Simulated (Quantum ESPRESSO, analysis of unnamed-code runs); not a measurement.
**AlN (P6_3mc):Mg_Al-H (0), modes by finite differences (Quantum ESPRESSO)**

Aim: the highest vibrational modes at Mg_Al-H in AlN (P6_3mc), charge 0, from forces under small displacements. Model: a cell of 48 host atoms with 1 Mg put on a site of the host and 1 H added.

Program: Quantum ESPRESSO 7.5. Level of theory: Quantum ESPRESSO plane-wave DFT, LDA, GBRV 1.5 LDA potentials; relaxation and finite-displacement force constants of a defect supercell. Results are calculated unless marked as measured.

## Step 1: The starting structure

The cell holds 49 atoms: 23 Al, 24 N, 1 Mg and 1 H. Cell: a = 6.185 Å, b = 9.278 Å, c = 9.905 Å, α = 90.0°, β = 90.0°, γ = 120.0°. It derives from AlN. Nearest the centre at fractional (0.333, 0.444, 0.440): N12 at 0.02 Å, H49 at 1.03 Å, Mg34 at 1.85 Å, Al2 at 1.89 Å, Al10 at 1.89 Å, Al9 at 1.91 Å, N3 at 3.04 Å, N7 at 3.05 Å.

The host's cell was relaxed beforehand at this level; the supercell's shortest repeat is 6.2 Å, and it is sampled at the zone centre.

## Step 2: Relaxation

Harmonic modes want a structure without forces; the start is slightly displaced and has no symmetry.

File pw.in:

```
&CONTROL
  calculation = 'relax'
  prefix = 'pwscf'
  outdir = './tmp'
  pseudo_dir = './pseudo'
  tprnfor = .true.
  disk_io = 'low'
  nstep = 90
  forc_conv_thr = 0.00047
  etot_conv_thr = 0.0001
/
&SYSTEM
  ibrav = 0
  nat = 49
  ntyp = 4
  ecutwfc = 45
  ecutrho = 360
  nbnd = 108
  occupations = 'smearing'
  smearing = 'fd'
  degauss = 0.00073499
  nosym = .true.
/
&ELECTRONS
  conv_thr = 5d-08
  electron_maxstep = 100
  mixing_beta = 0.5
/
&IONS
  ion_dynamics = 'bfgs'
/
ATOMIC_SPECIES
Al    26.9815 al_lda_v1.uspp.F.UPF
N     14.0070 n_lda_v1.2.uspp.F.UPF
Mg    24.3050 mg_lda_v1.4.uspp.F.UPF
H      1.0080 h_lda_v1.4.uspp.F.UPF
CELL_PARAMETERS angstrom
   6.1852558645    0.0000000000    0.0000000000
  -4.6389418984    8.0348828905    0.0000000000
   0.0000000000    0.0000000000    9.9051651020
ATOMIC_POSITIONS crystal
Al     0.3337546053    0.1116688260    0.2496351119
Al     0.1638702662    0.2213734167    0.4985469329
N      0.1686890161    0.2247242173    0.1902001787
N      0.3325144575    0.1120255764    0.4414859988
Al     0.3322861874    0.1093740566    0.7500059579
Al     0.1664707650    0.2197127632    0.9993556485
N      0.1602504283    0.2198148371    0.6881565047
N      0.3309886016    0.1087449651    0.9413563351
Al     0.3334517451    0.4440954695    0.2462389719
Al     0.1652923607    0.5554650122    0.5002202350
N      0.1622869753    0.5546636583    0.1894637257
N      0.3328572178    0.4464249923    0.4397226435
Al     0.3344927398    0.4460954752    0.7491664737
Al     0.1665504399    0.5557617777    1.0001452329
N      0.1638023625    0.5556976998    0.6930033070
N      0.3307845807    0.4460487903    0.9411262880
Al     0.3345785640    0.7815122739    0.2512045924
Al     0.1638625766    0.8890280014    0.5009219607
N      0.1671650186    0.8901637877    0.1908448260
N      0.3369656317    0.7804632967    0.4399223460
Al     0.3331772732    0.7769128464    0.7502429861
Al     0.1629764673    0.8878074151    0.9997515326
N      0.1704497537    0.8910268589    0.6889412578
N      0.3323119888    0.7789854547    0.9379282992
Al     0.8320738758    0.1109294889    0.2519538307
Al     0.6678804074    0.2216113617    0.4994904871
N      0.6681930725    0.2250664392    0.1902973728
N      0.8330905488    0.1117693444    0.4407626527
Al     0.8312950413    0.1090313028    0.7500328080
Al     0.6672236742    0.2243992204    1.0010376562
N      0.6675439440    0.2234699970    0.6904308719
N      0.8358773096    0.1111010298    0.9418289946
Al     0.8306881637    0.4450916464    0.2474937045
Mg     0.6613044323    0.5549871410    0.4986858285
N      0.6702074975    0.5597462026    0.1896860277
N      0.8321077910    0.4448279037    0.4416921432
Al     0.8326171965    0.4440600003    0.7511140385
Al     0.6664802085    0.5536258288    0.9999287351
N      0.6652758087    0.5535869817    0.6913390476
N      0.8326137201    0.4462591556    0.9412374298
Al     0.8327223888    0.7766744096    0.2498706376
Al     0.6602377522    0.8867767109    0.5005981148
N      0.6626900048    0.8904693894    0.1883013361
N      0.8339846999    0.7761993522    0.4421252169
Al     0.8314991161    0.7749087213    0.7519419184
Al     0.6700708443    0.8887660415    0.9996338360
N      0.6649136136    0.8870684173    0.6926092147
N      0.8319450818    0.7776822113    0.9397442054
H      0.1485116961    0.3815546663    0.4092756573
K_POINTS gamma
```

The run is started by

```
$ OMP_NUM_THREADS=1 mpirun -n 4 pw.x -in pw.in > pw.out
```

What it wrote:

```text
[shortened: banners, details of potentials and solvers, and blank lines are left out]
     gamma-point specific algorithms are used
     bravais-lattice index     =            0
     lattice parameter (alat)  =      11.6884  a.u.
     unit-cell volume          =    3321.9687 (a.u.)^3
     number of atoms/cell      =           49
     number of atomic types    =            4
     number of electrons       =       200.00
     number of Kohn-Sham states=          108
     kinetic-energy cutoff     =      45.0000  Ry
     charge density cutoff     =     360.0000  Ry
     scf convergence threshold =      5.0E-08
     mixing beta               =       0.5000
     number of iterations used =            8  plain     mixing
     energy convergence thresh.=      1.0E-04
     force convergence thresh. =      4.7E-04
     Exchange-correlation=  SLA  PZ   NOGX NOGC
                           (   1   1   0   0   0   0   0)
     nstep                     =           90
     crystal axes: (cart. coord. in units of alat)
               a(1) = (   1.000000   0.000000   0.000000 )
               a(2) = (  -0.750000   1.299038   0.000000 )
               a(3) = (   0.000000   0.000000   1.601416 )
     PseudoPot. # 1 for Al read from file:
     al_lda_v1.uspp.F.UPF
     Pseudo is Ultrasoft + core correction, Zval =  3.0
[...]
PseudoPot. # 2 for N  read from file:
     n_lda_v1.2.uspp.F.UPF
     Pseudo is Ultrasoft + core correction, Zval =  5.0
     PseudoPot. # 3 for Mg read from file:
     mg_lda_v1.4.uspp.F.UPF
     Pseudo is Ultrasoft, Zval = 10.0
[...]
PseudoPot. # 4 for H  read from file:
     h_lda_v1.4.uspp.F.UPF
     Pseudo is Ultrasoft, Zval =  1.0
     atomic species   valence    mass     pseudopotential
     Al                3.00    26.98150     Al( 1.00)
     N                 5.00    14.00700     N ( 1.00)
     Mg               10.00    24.30500     Mg( 1.00)
     H                 1.00     1.00800     H ( 1.00)
     No symmetry found
     site n.     atom                  positions (alat units)
         1        Al     tau(   1) = (   0.2500030   0.1450621   0.3997696  )
         2        Al     tau(   2) = (  -0.0021598   0.2875725   0.7983808  )
         3        N      tau(   3) = (   0.0001459   0.2919253   0.3045895  )
         4        N      tau(   4) = (   0.2484953   0.1455255   0.7070026  )
[...]
number of k points=     1  Fermi-Dirac smearing, width (Ry)=  0.0007
                       cart. coord. in units 2pi/alat
        k(    1) = (   0.0000000   0.0000000   0.0000000), wk =   2.0000000
     Dense  grid:   191590 G-vectors     FFT dimensions: (  72, 108, 120)
     Smooth grid:    67687 G-vectors     FFT dimensions: (  50,  75,  80)
     starting charge     199.6492, renormalised to     200.0000
     Self-consistent Calculation
     iteration #  1     ecut=    45.00 Ry     beta= 0.50
     total energy              =    -762.79357219 Ry
     estimated scf accuracy    <      15.32605897 Ry
     iteration #  2     ecut=    45.00 Ry     beta= 0.50
     total energy              =    -767.27941089 Ry
     estimated scf accuracy    <       1.64057243 Ry
     iteration #  3     ecut=    45.00 Ry     beta= 0.50
     total energy              =    -767.38475567 Ry
     estimated scf accuracy    <       0.15779722 Ry
[...]
c_bands:  1 eigenvalues not converged
[...]
[... 107 further cycles ...]
[...]
estimated scf accuracy    <       0.00000011 Ry
     iteration #  4     ecut=    45.00 Ry     beta= 0.50
     total energy              =    -767.56165717 Ry
     estimated scf accuracy    <       0.00000001 Ry
     iteration #  5     ecut=    45.00 Ry     beta= 0.50
     total energy              =    -767.56165717 Ry
     estimated scf accuracy    <          1.9E-09 Ry
     iteration #  6     ecut=    45.00 Ry     beta= 0.50
     End of self-consistent calculation
          k = 0.0000 0.0000 0.0000 (  8478 PWs)   bands (ev):
   -64.8744 -32.3636 -32.3231 -32.3150  -8.7009  -7.8175  -7.1329  -6.9696
    -6.7459  -6.5106  -6.1047  -6.0588  -6.0261  -6.0166  -5.9829  -5.8528
    -5.8214  -5.6229  -5.6041  -5.5478  -5.5273  -5.4841  -5.3369  -5.2391
    -5.1718  -5.1494  -4.9819  -4.9005   0.7169   0.9613   1.3394   1.4010
[...]
the Fermi energy is     8.1442 ev
!    total energy              =    -767.56165717 Ry
     estimated scf accuracy    <          1.6E-10 Ry
     smearing contrib. (-TS)   =       0.00000000 Ry
     internal energy E=F+TS    =    -767.56165717 Ry
     The total energy is F=E-TS. E is the sum of the following terms:
     one-electron contribution =    -141.88535515 Ry
     hartree contribution      =     193.50315738 Ry
     xc contribution           =    -248.81625172 Ry
     ewald contribution        =    -570.36320769 Ry
     convergence has been achieved in   6 iterations
     Forces acting on atoms (cartesian axes, Ry/au):
     atom    1 type  1   force =    -0.00022909    0.00014415   -0.00002844
     atom    2 type  1   force =    -0.00020090   -0.00010014   -0.00012290
     atom    3 type  2   force =    -0.00017847    0.00015334   -0.00023604
     atom    4 type  2   force =     0.00009439   -0.00015266   -0.00006580
[...]
Total force =     0.001853     Total SCF correction =     0.000032
     Energy error            =      7.6E-06 Ry
     Gradient error          =      5.2E-04 Ry/Bohr
     number of scf cycles    =  17
     number of bfgs steps    =  16
     energy             old  =    -767.5616495692 Ry
     energy             new  =    -767.5616571708 Ry
     CASE: energy            _new < energy            _old
     new trust radius        =       0.0015903377 bohr
     new conv_thr            =       0.0000000005 Ry
ATOMIC_POSITIONS (crystal)
Al               0.3368653473        0.1118724260        0.2493973649
Al               0.1613759070        0.2090486304        0.5049145022
N                0.1665237836        0.2189187485        0.1898407089
N                0.3406029140        0.1145603630        0.4416983127
[...]
Self-consistent Calculation
     iteration #  1     ecut=    45.00 Ry     beta= 0.50
     total energy              =    -767.56166056 Ry
     estimated scf accuracy    <       0.00000339 Ry
     iteration #  2     ecut=    45.00 Ry     beta= 0.50
     total energy              =    -767.56166095 Ry
     estimated scf accuracy    <       0.00000036 Ry
     iteration #  3     ecut=    45.00 Ry     beta= 0.50
     total energy              =    -767.56166100 Ry
     estimated scf accuracy    <       0.00000007 Ry
     iteration #  4     ecut=    45.00 Ry     beta= 0.50
     total energy              =    -767.56166107 Ry
     estimated scf accuracy    <          6.3E-09 Ry
     iteration #  5     ecut=    45.00 Ry     beta= 0.50
     total energy              =    -767.56166107 Ry
     estimated scf accuracy    <          1.5E-09 Ry
     iteration #  6     ecut=    45.00 Ry     beta= 0.50
     End of self-consistent calculation
          k = 0.0000 0.0000 0.0000 (  8478 PWs)   bands (ev):
   -64.8739 -32.3631 -32.3225 -32.3145  -8.7016  -7.8177  -7.1330  -6.9690
    -6.7461  -6.5108  -6.1051  -6.0589  -6.0261  -6.0165  -5.9829  -5.8527
    -5.8213  -5.6229  -5.6044  -5.5474  -5.5270  -5.4843  -5.3371  -5.2390
    -5.1716  -5.1494  -4.9818  -4.9003   0.7168   0.9614   1.3392   1.4013
[...]
the Fermi energy is     8.1442 ev
!    total energy              =    -767.56166107 Ry
     estimated scf accuracy    <          8.2E-11 Ry
     smearing contrib. (-TS)   =       0.00000000 Ry
     internal energy E=F+TS    =    -767.56166107 Ry
     The total energy is F=E-TS. E is the sum of the following terms:
     one-electron contribution =    -141.88635427 Ry
     hartree contribution      =     193.50379697 Ry
     xc contribution           =    -248.81635941 Ry
     ewald contribution        =    -570.36274435 Ry
     convergence has been achieved in   6 iterations
     Forces acting on atoms (cartesian axes, Ry/au):
     atom    1 type  1   force =    -0.00013067    0.00001363    0.00006537
     atom    2 type  1   force =    -0.00010930   -0.00017656   -0.00007787
     atom    3 type  2   force =    -0.00013666    0.00006410   -0.00015599
     atom    4 type  2   force =     0.00006424   -0.00013504   -0.00001687
[...]
Total force =     0.001313     Total SCF correction =     0.000022
     Energy error            =      3.9E-06 Ry
     Gradient error          =      3.5E-04 Ry/Bohr
     bfgs converged in  18 scf cycles and  17 bfgs steps
     (criteria: energy <  1.0E-04 Ry, force <  4.7E-04 Ry/Bohr)
     End of BFGS Geometry Optimization
     Final energy             =    -767.5616610673 Ry
Begin final coordinates
ATOMIC_POSITIONS (crystal)
Al               0.3368653473        0.1118724260        0.2493973649
Al               0.1613759070        0.2090486304        0.5049145022
N                0.1665237836        0.2189187485        0.1898407089
N                0.3406029140        0.1145603630        0.4416983127
[...]
End final coordinates
   JOB DONE.
```

Elapsed: 3.1 min, on 4 MPI ranks of Arm Neoverse V1, shared host; peak memory 1.1 GiB; 12 min of CPU time.

Step by step:

```tsv
step	energy less that of the first step (eV)
0	0.0000
1	-1.2946
2	-1.6532
3	-1.7827
4	-1.8533
5	-1.8914
6	-1.9049
7	-1.9140
8	-1.9188
9	-1.9224
10	-1.9245
11	-1.9256
12	-1.9262
13	-1.9266
14	-1.9269
15	-1.9271
16	-1.9272
17	-1.9272
```

The atoms that moved most (Å):

```tsv
atom	dx	dy	dz	length
H49	-0.232	-0.094	-0.092	0.267
N12	-0.186	-0.141	-0.096	0.253
N44	-0.023	0.148	-0.052	0.158
Al2	0.042	-0.099	0.063	0.125
Al9	0.019	0.012	-0.118	0.120
N39	-0.017	-0.006	0.116	0.117
Al10	-0.069	0.075	0.055	0.115
N36	0.088	-0.034	-0.034	0.100
```

First to last step the energy falls by 1.927 eV; the largest move, 0.27 Å, is that of H49.

## Step 3: Displaced atoms

Forces at +u and −u give one row of force constants by a central difference; the threshold is tighter, since small differences of forces are read.

6 atoms, the light atom and those nearest to it (Al2, Al9, Al10, N12, N36 and H49) are moved by ±0.015 Å along x, y and z, one at a time: 36 runs. The first:

File pw.in:

```
&CONTROL
  calculation = 'scf'
  prefix = 'pwscf'
  outdir = './tmp'
  pseudo_dir = './pseudo'
  tprnfor = .true.
  disk_io = 'low'
/
&SYSTEM
  ibrav = 0
  nat = 49
  ntyp = 4
  ecutwfc = 45
  ecutrho = 360
  nbnd = 108
  occupations = 'smearing'
  smearing = 'fd'
  degauss = 0.00073499
  nosym = .true.
/
&ELECTRONS
  conv_thr = 1d-09
  electron_maxstep = 100
  mixing_beta = 0.5
  startingpot = 'file'
  startingwfc = 'file'
/
ATOMIC_SPECIES
Al    26.9815 al_lda_v1.uspp.F.UPF
N     14.0070 n_lda_v1.2.uspp.F.UPF
Mg    24.3050 mg_lda_v1.4.uspp.F.UPF
H      1.0080 h_lda_v1.4.uspp.F.UPF
CELL_PARAMETERS angstrom
   6.1852558645    0.0000000000    0.0000000000
  -4.6389418984    8.0348828905    0.0000000000
   0.0000000000    0.0000000000    9.9051651020
ATOMIC_POSITIONS crystal
Al     0.3368653473    0.1118724260    0.2493973649
Al     0.1638010290    0.2090486304    0.5049145022
[... 6 atom lines left out ...]
Al     0.3376691423    0.4455830052    0.2343125567
Al     0.1610847107    0.5647409417    0.5057506919
[... 1 atom line left out ...]
N      0.2895968667    0.4288431096    0.4299928991
[... 21 atom lines left out ...]
Mg     0.6594098631    0.5550199252    0.4956981497
[... 14 atom lines left out ...]
H      0.1021632535    0.3698502657    0.3999945863
K_POINTS gamma
```

What it wrote:

```text
[shortened: banners, details of potentials and solvers, and blank lines are left out]
[banner, memory and clock lines left out]
     gamma-point specific algorithms are used
     bravais-lattice index     =            0
     lattice parameter (alat)  =      11.6884  a.u.
     unit-cell volume          =    3321.9687 (a.u.)^3
     number of atoms/cell      =           49
     number of atomic types    =            4
     number of electrons       =       200.00
     number of Kohn-Sham states=          108
     kinetic-energy cutoff     =      45.0000  Ry
     charge density cutoff     =     360.0000  Ry
     scf convergence threshold =      1.0E-09
     mixing beta               =       0.5000
     number of iterations used =            8  plain     mixing
     Exchange-correlation=  SLA  PZ   NOGX NOGC
                           (   1   1   0   0   0   0   0)
     crystal axes: (cart. coord. in units of alat)
               a(1) = (   1.000000   0.000000   0.000000 )
[...]
The initial density is read from file :
     ./tmp/pwscf.save/charge-density
     Self-consistent Calculation
     iteration #  1     ecut=    45.00 Ry     beta= 0.50
     total energy              =    -767.56118764 Ry
     estimated scf accuracy    <       0.00077498 Ry
     iteration #  2     ecut=    45.00 Ry     beta= 0.50
[...]
total energy              =    -767.56143511 Ry
     estimated scf accuracy    <       0.00000001 Ry
     iteration #  7     ecut=    45.00 Ry     beta= 0.50
[...]
k = 0.0000 0.0000 0.0000 (  8478 PWs)   bands (ev):
   -64.8739 -32.3631 -32.3225 -32.3146  -8.6904  -7.8161  -7.1329  -6.9712
[...]
the Fermi energy is     8.1478 ev
!    total energy              =    -767.56143511 Ry
     estimated scf accuracy    <          8.1E-10 Ry
[...]
convergence has been achieved in   7 iterations
     Forces acting on atoms (cartesian axes, Ry/au):
     atom    1 type  1   force =    -0.00001391   -0.00001749   -0.00107660
[...]
Total force =     0.018295     Total SCF correction =     0.000061
```

Wall time 11 s (4 MPI ranks); peak memory 1.1 GiB.

Force on H49 when it is itself moved (eV/Å):

```tsv
move	Fx	Fy	Fz
−x	0.3579	0.1663	0.1110
+x	-0.3969	-0.1823	-0.1238
−y	0.1665	0.1485	0.0640
+y	-0.1813	-0.1427	-0.0670
−z	0.1136	0.0680	0.1002
+z	-0.1207	-0.0629	-0.0952
```

The 36 runs took 7.5 min together.

## Step 4: The modes

The force constants among the moved atoms are symmetrised, corrected on the diagonal by the sum over all atoms, weighted by the masses and diagonalised.

Frequencies (cm⁻¹): 305, 318, 357, 436, 462, 468, 483, 491, 498, 531, 576, 595, 626, 662, 759, 989, 1033, 3141.

The highest, neighbours within 1.3 cm⁻¹ together:

```tsv
mode (cm⁻¹)	modes	mostly on	share
3141	1	H49	0.94
1033	1	H49	0.93
989	1	H49	0.92
759	1	N36	0.75
662	1	N36	0.82
626	1	2 N atoms	0.78
595	1	2 N atoms	0.84
576	1	N12	0.61
```

With one mass changed (modes that lie mostly on that atom and can be followed):

```tsv
atom	new mass (u)	mode (cm⁻¹)	with the new mass (cm⁻¹)	old over new
H49	2.014	3141	2295	1.369
H49	2.014	989	733	1.349
```

## Step 5: Summary of results

* atoms displaced: 6
* highest modes: 3141, 1033, 989, 759 cm⁻¹
* highest mode lies on: H49, share 0.94

What this shows: The highest mode lies at 3141 cm⁻¹, with a share of 0.94 on H49. In the relaxed cell the nearest neighbours of H49 are N12 at 1.05 Å, Al10 at 1.96 Å and Al2 at 2.00 Å. A mass of 2.01 u on H49 moves the 3141 cm⁻¹ mode to 2295 cm⁻¹, a ratio of 1.369 against 1.414 for the atom alone on a fixed wall. The host's spectrum isn't part of this session; modes inside it are discrete here only because the other atoms are held. The runs told in this session's steps took 11 min of wall time together, on 4 MPI ranks. Limits: harmonic modes at zero temperature, one cell at the zone centre, and LDA's own bond lengths, which move frequencies by a few per cent; hydrogen in a bridge or a short hydrogen bond is strongly anharmonic, and modes on the outer displaced atoms depend on the cut.

[Logs are printed without paths, hosts, clocks, repeated set-up lines and the standing remarks that a program may print on its own settings, such as how far it seeks lower states.]

[Hosts, paths, dates, database ids (printed as entryN), source tags and the programs' standing remarks are cut or masked in the printed files.]
